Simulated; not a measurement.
## Scatterers in a linear Cu chain

Aim: how strongly do single defects scatter electrons in this chain?

Main program and level: unnamed code; DFT LDA, plane waves, PAW; relaxation of a chain's period, in the first sound run; inputs show where later runs differ.

## Step 1: The starting structure

The cell holds 1 atom: 1 Cu. Cell: a = 7.500 Å, b = 7.500 Å, c = 2.455 Å, α = 90.0°, β = 90.0°, γ = 90.0°. Vacuum lies along a and b. The structure's axis is c.

## Step 2: The relaxed wire

Band widths follow the bond lengths, so the chain is relaxed first. The atoms and the third cell vector are free; the box across stays fixed as vacuum. Moments are seeded so that a magnetic state can form if it lies lower. A Fermi-Dirac smearing is set since the result may be a metal. The pressure printed is a third of the stress's trace over the whole box, vacuum included; only the stress along the axis is relaxed.

input.yaml reads:

```yaml
crystal:
  lattice:
    - [7.5, 0.0, 0.0]
    - [0.0, 7.5, 0.0]
    - [0.0, 0.0, 2.4552]
  atoms:
    - { symbol: Cu, position: [0.5, 0.5, 0.0], spin: 0.5 }
magnetization:
  spin_polarized: true
kpoints:
  mp_grid: { grid: [1, 1, 33] }
scf:
  occupations: { method: fermi_dirac, width: 0.05 }
hamiltonian:
  xc: lda
relax:
  cell: { fix: [a, b, alpha, beta, gamma] }
  max_steps: 60
```

Started as:

```sh
$ dft run input.yaml --threads 4 --pin off --max-ram 8192MiB --backend cpu --events-out ev --progress --plain --runs-dir out
```

Numbers of over 12 decimals in the logs are rounded to 6 here.

Log:

```text
Engine: dft, aarch64-unknown-linux-gnu
Pseudopotentials: kind: paw
Pseudopotential: Cu, paw, valence charge 19, recommended cutoff 420 eV (normal), Cu.paw
Functional definition: SPW92
  exchange = slater_x
  correlation = pw_c
Crystal: 1 atoms, lattice volume = 138.105 Å³
Basis set: ecut = 420 eV, 2681 PW (Γ)
Bands: 14, of which v1, the nominal top of the filled ones, is band 10 counted from 1 (9 counted from 0)
Symmetry: 16 space group operations
Space group: P4/mmm (ITA 123), of the structure as read, at distance tolerance 5.2e-5 Å
Magnetic group: BNS 123.339 (UNI 999), of the structure as read, at distance tolerance 5.2e-5 Å
k-points: 17 of 33
Non-local potential: Cu, projectors of the file, l = 0: 3, l = 1: 2, l = 2: 3, l = 3: 1
PAW form: soft (Blöchl's): semilocal exchange-correlation on the pseudo side does not see the compensation charge
PAW frozen core: Cu, regenerated for the run's functional, and the local potential with it (the file was generated under x = pbe(κ = 0.804, μ = 0.219515), c = pbe(β = 0.066725))
PAW one-centre angular grid: Cu, 590 points (default); XC on 64 Gauss nodes
Initial density: superposition of atomic densities (neutral atoms: chi_scale 0, normalization atom)
Starting moments: Σ|m| = 0.5 μB on 1 of 1 site
Initial wavefunctions: pseudopotential atomic-orbital guess
Functional: x = slater, c = lda
SCF iter   1: F=—  HF=-6553.202374 eV  |F-HF|=—  |Δ(HF+E_count)|=         —  Δρ=3.08e-2 (↑3.08e-2 ↓2.16e-2)  dr2=2.26e0  dr2_m=4.34e-2  M=0.345 μB ∫|m|=0.356 μB  β_m=0.30  ethr=3.10e-3  ⟨swp⟩=4.9  Hψ=2693  notcnv=0
preconditioner: auto → LDOS  [metal: Δε(μ)=0.044 eV  Ē_g=6.045 eV  σ=0.050 eV  W_gap=0.22  n_scr=20 (ndim 8)  ℏωp=10.5 eV  f_vac=0.741  D(μ)=2.74/eV (n_scr^D=20)]
spin=Collinear: LDOS preconditioning applied to the charge; magnetization (m = ρ↑ − ρ↓) channel mixes plain (no charge-response kernel on spin).
SCF iter   2: F=—  HF=-6552.961696 eV  |F-HF|=—  |Δ(HF+E_count)|=   2.41e-1  Δρ=1.77e-2 (↑1.77e-2 ↓5.25e-3)  dr2=2.25e-1  dr2_m=1.46e-1  M=0.170 μB ∫|m|=0.194 μB  β_m=0.30  ethr=3.10e-3  ⟨swp⟩=2.0  Hψ=1063  notcnv=0  defer=6
SCF iter   3: F=—  HF=-6552.954044 eV  |F-HF|=—  |Δ(HF+E_count)|=   7.65e-3  Δρ=1.32e-2 (↑1.32e-2 ↓4.85e-3)  dr2=1.06e-1  dr2_m=9.56e-2  M=0.149 μB ∫|m|=0.168 μB  β_m=0.30  ethr=1.19e-3  ⟨swp⟩=1.0  Hψ=470  notcnv=0  defer=6
SCF iter   4: F=—  HF=-6552.951182 eV  |F-HF|=—  |Δ(HF+E_count)|=   2.86e-3  Δρ=8.58e-3 (↑8.40e-3 ↓8.58e-3)  dr2=8.01e-3  dr2_m=8.97e-2  M=0.108 μB ∫|m|=0.115 μB  β_m=0.30  ethr=5.56e-4  ⟨swp⟩=1.4  Hψ=505  notcnv=0  defer=6
SCF iter   5: F=—  HF=-6552.963327 eV  |F-HF|=—  |Δ(HF+E_count)|=   1.21e-2  Δρ=7.90e-3 (↑6.48e-3 ↓7.90e-3)  dr2=1.94e-3  dr2_m=6.53e-2  M=0.079 μB ∫|m|=0.087 μB  β_m=0.30  ethr=4.22e-5  ⟨swp⟩=2.4  Hψ=794  notcnv=0  defer=6
SCF iter   6: F=—  HF=-6552.966915 eV  |F-HF|=—  |Δ(HF+E_count)|=   3.59e-3  Δρ=6.33e-3 (↑4.85e-3 ↓6.33e-3)  dr2=2.16e-3  dr2_m=3.95e-2  M=0.067 μB ∫|m|=0.076 μB  β_m=0.30  ethr=1.02e-5  ⟨swp⟩=1.8  Hψ=504  notcnv=0  defer=6
SCF iter   7: F=—  HF=-6552.968889 eV  |F-HF|=—  |Δ(HF+E_count)|=   1.97e-3  Δρ=4.26e-3 (↑4.26e-3 ↓3.32e-3)  dr2=8.55e-4  dr2_m=1.82e-2  M=0.073 μB ∫|m|=0.078 μB  β_m=0.30  ethr=1.02e-5  ⟨swp⟩=2.1  Hψ=719  notcnv=0  defer=6
SCF iter   8: F=—  HF=-6552.969862 eV  |F-HF|=—  |Δ(HF+E_count)|=   9.73e-4  Δρ=3.60e-3 (↑3.06e-3 ↓3.60e-3)  dr2=2.81e-4  dr2_m=1.40e-2  M=0.058 μB ∫|m|=0.064 μB  β_m=0.30  ethr=4.50e-6  ⟨swp⟩=1.5  Hψ=585  notcnv=0  defer=6
SCF iter   9: F=—  HF=-6552.970589 eV  |F-HF|=—  |Δ(HF+E_count)|=   7.27e-4  Δρ=2.88e-3 (↑2.40e-3 ↓2.88e-3)  dr2=2.22e-4  dr2_m=8.79e-3  M=0.052 μB ∫|m|=0.057 μB  β_m=0.30  ethr=1.48e-6  ⟨swp⟩=1.6  Hψ=556  notcnv=0  defer=6
Mixer restart at iter 9: flushing history
spin-set hold released at iteration 9 (site moments contracting): the magnetisation degrees of freedom join the quasi-Newton model from the next iteration; the mixer history was flushed
SCF iter  10: F=—  HF=-6552.971046 eV  |F-HF|=—  |Δ(HF+E_count)|=   4.57e-4  Δρ=2.27e-3 (↑1.95e-3 ↓2.27e-3)  dr2=1.19e-4  dr2_m=5.63e-3  M=0.047 μB ∫|m|=0.052 μB  β_m=0.54  ethr=1.17e-6  ⟨swp⟩=1.6  Hψ=561  notcnv=0  defer=6
SCF iter  11: F=—  HF=-6552.971981 eV  |F-HF|=—  |Δ(HF+E_count)|=   9.35e-4  Δρ=1.02e-3 (↑4.55e-4 ↓1.02e-3)  dr2=2.90e-4  dr2_m=6.80e-4  M=0.022 μB ∫|m|=0.025 μB  β_m=0.53  ethr=6.28e-7  ⟨swp⟩=2.0  Hψ=710  notcnv=0  defer=6
SCF iter  12: F=—  HF=-6552.972053 eV  |F-HF|=—  |Δ(HF+E_count)|=   7.14e-5  Δρ=3.74e-4 (↑3.74e-4 ↓2.63e-4)  dr2=1.03e-5  dr2_m=1.27e-4  M=0.013 μB ∫|m|=0.015 μB  β_m=0.76  ethr=6.28e-7  ⟨swp⟩=2.2  Hψ=725  notcnv=0  defer=6
SCF iter  13: F=—  HF=-6552.972106 eV  |F-HF|=—  |Δ(HF+E_count)|=   5.31e-5  Δρ=1.92e-4 (↑1.92e-4 ↓6.26e-5)  dr2=1.50e-5  dr2_m=2.00e-5  M=0.006 μB ∫|m|=0.006 μB  β_m=0.88  ethr=5.42e-8  ⟨swp⟩=2.0  Hψ=725  notcnv=0  defer=6
SCF iter  14: F=—  HF=-6552.972119 eV  |F-HF|=—  |Δ(HF+E_count)|=   1.31e-5  Δρ=1.02e-4 (↑1.02e-4 ↓7.53e-5)  dr2=2.75e-5  dr2_m=2.36e-7  M=0.001 μB ∫|m|=0.001 μB  β_m=0.72  ethr=5.42e-8  ⟨swp⟩=2.1  Hψ=614  notcnv=0  defer=6
SCF iter  15: F=—  HF=-6552.972115 eV  |F-HF|=—  |Δ(HF+E_count)|=   3.75e-6  Δρ=1.95e-5 (↑1.95e-5 ↓1.04e-5)  dr2=1.16e-7  dr2_m=2.79e-7  M=0.001 μB ∫|m|=0.001 μB  β_m=0.81  ethr=5.42e-8  ⟨swp⟩=2.0  Hψ=644  notcnv=0  defer=6
SCF iter  16: F=—  HF=-6552.972115 eV  |F-HF|=—  |Δ(HF+E_count)|=   1.31e-7  Δρ=2.37e-6 (↑2.37e-6 ↓2.15e-6)  dr2=6.62e-10  dr2_m=6.33e-9  M=0.000 μB ∫|m|=0.000 μB  β_m=0.90  ethr=5.26e-10  ⟨swp⟩=3.5  Hψ=1324  notcnv=0
SCF iter  17: F=—  HF=-6552.972115 eV  |F-HF|=—  |Δ(HF+E_count)|=   3.86e-9  Δρ=3.35e-7 (↑3.35e-7 ↓5.68e-8)  dr2=1.28e-10  dr2_m=2.91e-11  M=-0.000 μB ∫|m|=0.000 μB  β_m=0.86  ethr=3.49e-12  ⟨swp⟩=3.0  Hψ=1125  notcnv=0
SCF iter  18: F=-6552.972115 eV  HF=-6552.972115 eV  |F-HF|=9.09e-13  |Δ(HF+E_count)|=  2.73e-12  Δρ=5.62e-8 (↑5.62e-8 ↓8.22e-9)  dr2=2.16e-12  dr2_m=1.24e-12  M=-0.000 μB ∫|m|=0.000 μB  ethr=1.00e-12  ⟨swp⟩=2.0  Hψ=881  notcnv=0
WARN: the starting moments were not kept: the SCF closed with an absolute magnetisation of 1.3e-6 μB, where they sum to 0.5 μB in size (1 site). That is at most 0.1 of that sum. Measured as dr2_m measures the in/out step, that magnetisation stands 4.0e-12 eV from none, at or under the dr2_threshold of 1.0e-7 eV: it is no larger than a step whose dr2_m would equal this threshold. The system may hold no moment; this SC [...]
SCF 1 converged in 18 iterations: F = -6552.972115 eV  dr2 = 2.16e-12
[...]
iter 10 did not close the SCF: its close was put off for a magnetic moment that had not settled (scf_convergence_deferred on its scf_iter line)
SCF iter  10: F=-6553.117302 eV  HF=-6553.117302 eV  |F-HF|=2.33e-9  |Δ(HF+E_count)|=   2.02e-8  Δρ=1.85e-6 (↑1.03e-6 ↓1.85e-6)  dr2=9.08e-9  dr2_m=4.48e-10  M=0.000 μB ∫|m|=0.000 μB  β_m=0.94  ethr=1.98e-10  ⟨swp⟩=3.9  Hψ=1365  notcnv=0
iter 11 did not close the SCF: its close was put off for a magnetic moment that had not settled (scf_convergence_deferred on its scf_iter line)
SCF iter  11: F=-6553.117302 eV  HF=-6553.117302 eV  |F-HF|=1.88e-10  |Δ(HF+E_count)|=   2.41e-9  Δρ=5.41e-7 (↑5.41e-7 ↓1.14e-7)  dr2=6.69e-10  dr2_m=7.69e-11  M=0.000 μB ∫|m|=0.000 μB  β_m=0.97  ethr=4.78e-11  ⟨swp⟩=2.1  Hψ=1504  notcnv=0
SCF iter  12: F=-6553.117302 eV  HF=-6553.117302 eV  |F-HF|=9.09e-13  |Δ(HF+E_count)|=  3.27e-11  Δρ=4.34e-8 (↑3.11e-8 ↓4.34e-8)  dr2=3.40e-12  dr2_m=9.91e-13  M=0.000 μB ∫|m|=0.000 μB  ethr=3.52e-12  ⟨swp⟩=1.7  Hψ=1350  notcnv=0
the starting moments were not kept: the SCF closed with an absolute magnetisation of 3.8e-6 μB, where they sum to 0.5 μB in size (1 site). That is at most 0.1 of that sum. Measured as dr2_m measures the in/out step, that magnetisation stands 3.0e-11 eV from none, at or under the dr2_threshold of 1.0e-7 eV: it is no larger than a step whose dr2_m would equal this threshold.
SCF 3 converged in 12 iterations: F = -6553.117302 eV  dr2 = 3.40e-12
relax step   3: F+E_penalty+E_count = -6553.11730215 eV  Δ(F+E_penalty+E_count) = -6.408e-2 eV  max|allowed force component| = 0.000e0 eV/Å  Δτ_max = 0.0000 Å  P = -0.270 GPa  Ω = 126.417 Å³  energy of the carried Pulay correction = +7.964e-4 eV  fix = [a, b, alpha, beta, gamma]  reactions: a -0.095, b -0.095 GPa  (12 SCF iters, dr2 threshold 1.00e-7 eV, accepted)
[...]
relax step   4: F+E_penalty+E_count = -6553.12031438 eV  Δ(F+E_penalty+E_count) = -3.012e-3 eV  max|allowed force component| = 0.000e0 eV/Å  Δτ_max = 0.0000 Å  P = +0.037 GPa  Ω = 123.848 Å³  energy of the carried Pulay correction = +9.781e-4 eV  fix = [a, b, alpha, beta, gamma]  reactions: a -0.094, b -0.094 GPa  (11 SCF iters, dr2 threshold 1.00e-7 eV, accepted)
[...]
relax step   5: F+E_penalty+E_count = -6553.12097951 eV  Δ(F+E_penalty+E_count) = -6.651e-4 eV  max|allowed force component| = 0.000e0 eV/Å  Δτ_max = 0.0000 Å  P = -0.058 GPa  Ω = 124.583 Å³  energy of the carried Pulay correction = +9.259e-4 eV  fix = [a, b, alpha, beta, gamma]  reactions: a -0.094, b -0.094 GPa  (10 SCF iters, dr2 threshold 1.00e-7 eV, accepted)
Initial wavefunctions: pseudopotential atomic-orbital guess (no wavefunctions were taken with the density)
iter 1 solved again at ethr=2.82e-7 eV; its pass at ethr=3.10e-3 eV (dr2=5.35e-5 eV) is discarded
SCF iter   1: F=—  HF=-6553.120207 eV  |F-HF|=—  |Δ(HF+E_count)|=         —  Δρ=4.65e-5 (↑4.65e-5 ↓4.65e-5)  dr2=1.30e-6  dr2_m=5.20e-12  M=0.000 μB ∫|m|=0.000 μB  β_m=0.30  ethr=2.82e-7  ⟨swp⟩=3.1  Hψ=3946  notcnv=0
preconditioner: auto → LDOS  [metal: Δε(μ)=0.109 eV  Ē_g=7.430 eV  σ=0.050 eV  W_gap=0.49  n_scr=20 (ndim 8)  ℏωp=11.0 eV  f_vac=0.757  D(μ)=1.75/eV (n_scr^D=8)]
spin=Collinear: LDOS preconditioning applied to the charge; magnetization (m = ρ↑ − ρ↓) channel mixes plain (no charge-response kernel on spin).
SCF iter   2: F=—  HF=-6553.120210 eV  |F-HF|=—  |Δ(HF+E_count)|=   3.36e-6  Δρ=4.37e-5 (↑4.37e-5 ↓4.37e-5)  dr2=4.72e-6  dr2_m=3.76e-12  M=0.000 μB ∫|m|=0.000 μB  β_m=0.30  ethr=6.86e-9  ⟨swp⟩=2.2  Hψ=732  notcnv=0
SCF iter   3: F=—  HF=-6553.120210 eV  |F-HF|=—  |Δ(HF+E_count)|=   5.07e-8  Δρ=2.94e-5 (↑2.94e-5 ↓2.94e-5)  dr2=2.08e-6  dr2_m=3.47e-12  M=0.000 μB ∫|m|=0.000 μB  β_m=0.63  ethr=6.86e-9  ⟨swp⟩=1.0  Hψ=476  notcnv=0
SCF iter   4: F=—  HF=-6553.120210 eV  |F-HF|=—  |Δ(HF+E_count)|=   1.08e-8  Δρ=9.04e-6 (↑9.04e-6 ↓8.96e-6)  dr2=3.52e-7  dr2_m=2.34e-12  M=0.000 μB ∫|m|=0.000 μB  β_m=0.61  ethr=6.86e-9  ⟨swp⟩=1.0  Hψ=476  notcnv=0
SCF iter   5: F=—  HF=-6553.120210 eV  |F-HF|=—  |Δ(HF+E_count)|=   1.87e-8  Δρ=9.78e-7 (↑9.27e-7 ↓9.78e-7)  dr2=1.35e-9  dr2_m=1.71e-12  M=0.000 μB ∫|m|=0.000 μB  β_m=0.77  ethr=1.85e-9  ⟨swp⟩=1.9  Hψ=594  notcnv=0
SCF iter   6: F=—  HF=-6553.120210 eV  |F-HF|=—  |Δ(HF+E_count)|=   1.26e-9  Δρ=4.27e-7 (↑3.63e-7 ↓4.27e-7)  dr2=4.16e-10  dr2_m=1.36e-12  M=0.000 μB ∫|m|=0.000 μB  β_m=0.80  ethr=7.12e-12  ⟨swp⟩=1.3  Hψ=496  notcnv=0
SCF iter   7: F=-6553.120210 eV  HF=-6553.120210 eV  |F-HF|=2.73e-12  |Δ(HF+E_count)|=  1.27e-11  Δρ=3.85e-8 (↑2.30e-8 ↓3.85e-8)  dr2=4.10e-13  dr2_m=9.85e-13  M=0.000 μB ∫|m|=0.000 μB  ethr=1.00e-12  ⟨swp⟩=3.7  Hψ=1922  notcnv=0
the starting moments were not kept: the SCF closed with an absolute magnetisation of 3.2e-6 μB, where they sum to 0.5 μB in size (1 site). That is at most 0.1 of that sum.
SCF 6 converged in 7 iterations: F = -6553.120210 eV  dr2 = 4.10e-13
relax step   6: F+E_penalty+E_count = -6553.12020995 eV  Δ(F+E_penalty+E_count) = +7.696e-4 eV  max|allowed force component| = 0.000e0 eV/Å  Δτ_max = 0.0000 Å  P = -0.059 GPa  Ω = 124.583 Å³  fix = [a, b, alpha, beta, gamma]  reactions: a -0.094, b -0.094 GPa  stress off target by 1.00e-2 GPa on what of the cell is left free  SCF on the basis re-selected at this cell (its energy is not comparable with the rows above)  (7 SCF iters)
basis re-selected at this cell: Δ(F+E_penalty+E_count) = +7.696e-4 eV, ΔP = -0.002 GPa vs the last step (what re-selecting the basis moved, of the pressure what is left beyond the Pulay correction that the steps carried, after the strain that the cell walked since its last selection, with what the two solves' SCF thresholds leave and, on support functions, any second-order correction that the steps lacked; it is no measure of the basis error at this ecutwfc). The dense FFT grid was sized anew with the basis: this SCF ran on 54×54×15 points, the steps before it on 54×54×18, so part of this shift can come from that change (see relax.cell in the input reference). [rest of the remark cut]
SCF converged after 7 iterations
Magnetization: 0.0000 μB (9.5000 up, 9.5000 down)
Absolute magnetization: 0.0000 μB (∫|ρ↑−ρ↓|, with the PAW one-centre terms)
Spin contamination: 0.0000 ħ² per cell (⟨S²⟩ above its minimum at these occupations)
Per-site moments (μB) at R_I (Å): [(3.0885973734590326e-6, 0.913608)]
Free energy (F): -6553.120210 eV
Harris-Foulkes:  -6553.120210 eV  (|F-HF|=2.73e-12)
Internal energy: -6553.104964 eV  (E = F + TS)
E sigma→0 (E₀):  -6553.112587 eV
Entropy (-TS):   -0.015246 eV (-15.246 meV/atom)
Fermi energy:    -3.521204 eV
--- Per-component energies (eV) ---
  E_band       = -705.478444
  E_kinetic    = 300.915330
  E_local      = -9340.917302  (includes V_loc(G=0)·N_el)
  E_nonlocal   = 404.658079
  E_hartree    = 4254.930972
  E_xc         = -85.209408
  E_vxc        = -110.466162  (∫ρ·V_xc dr)
  E_paw        = -1602.732613  (= ΣΔE_a)
  E_vpaw       = -469.530508  (= ΣTr[D̂ρ^β])
  E_aug_tail   = 0.000220  (compensation charges beyond the density's cutoff)
  E_ewald      = -485.199902
  E_core_change = 0.449660  (= ΣΔE_core)
  E_smearing   = -0.015246  (= −TS)
  E_closure    = -0.000000  (closes the sum)
  Σ components = -6553.120210   (vs F -6553.120210, Δ=0.00e0)
--- Forces (eV/Å), atoms counted from 1 ---
  atom   1  Cu     0.00000000     0.00000000     0.00000000
  max |Σ_I F_I| component: 3.28e-28 eV/Å
--- Stress (GPa, compression-positive) ---
       -0.093863       0.000000       0.000000
        0.000000      -0.093863       0.000000
        0.000000       0.000000       0.010005
  P = ⅓ Tr σ = -0.0592 GPa (-0.592 kbar)
--- Relaxed structure (5 steps of the walk, 5 accepted, 1 SCFs on fresh bases) ---
  F+E_penalty+E_count = -6553.12020995 eV   max|allowed force component| = 0.000e0 eV/Å   (the final SCF, on the basis selected at the relaxed cell)
  cell:  # Å, volume = 124.5830 Å³
    - [7.5, 0.0, 0.0]
    - [0.0, 7.5, 0.0]
    - [0.0, 0.0, 2.214808]
  atoms:
    - { symbol: Cu, position: [0.5, 0.5, 0.0] }
```

The job ended after 12 s (4 threads of Arm Neoverse V1, shared host; peak memory 0.38 GiB; 33 s of CPU time).

Relaxation path:

| step | energy less that of the first step (eV) | largest force component (eV/Å) | pressure (GPa) | volume (Å³) |
| --- | --- | --- | --- | --- |
| 1 | 0.0000 | 0.0000 | -1.04 | 138.10 |
| 2 | -0.0811 | 0.0000 | -0.81 | 133.15 |
| 3 | -0.1452 | 0.0000 | -0.27 | 126.42 |
| 4 | -0.1482 | 0.0000 | 0.04 | 123.85 |
| 5 | -0.1489 | 0.0000 | -0.06 | 124.58 |
| 6* | -0.1481 | 0.0000 | -0.06 | 124.58 |

Relaxation steps marked * repeat the geometry before them on a plane-wave basis chosen anew for their cell, so energy and pressure can jump there.

| cell as run | before | after | change |
| --- | --- | --- | --- |
| c (Å) | 2.455 | 2.215 | -9.8 % |

Final coordinates:

```cif
data_structure
_symmetry_space_group_name_H-M 'P 1'
_symmetry_Int_Tables_number 1
_cell_length_a 7.5000
_cell_length_b 7.5000
_cell_length_c 2.2148
_cell_angle_alpha 90.000
_cell_angle_beta 90.000
_cell_angle_gamma 90.000
_cell_volume 124.58
loop_
_atom_site_label
_atom_site_type_symbol
_atom_site_fract_x
_atom_site_fract_y
_atom_site_fract_z
_atom_site_occupancy
Cu1 Cu 0.50000 0.50000 0.00000 1
```

This step gave:

```yaml
energy_at_zero_smearing: -6553.1126 eV
cell_length_along_the_wire: 2.215 Å
```

The cell's length comes to 2.215 Å with no moment.

(Continued in part 2 of 5.)

[Logs are printed without paths, hosts, clocks, repeated set-up lines and the standing remarks that a program may print on its own settings, such as how far it seeks lower states.]

[Hosts, paths, dates, database ids (printed as entryN), source tags and the programs' standing remarks are cut or masked in the printed files.]
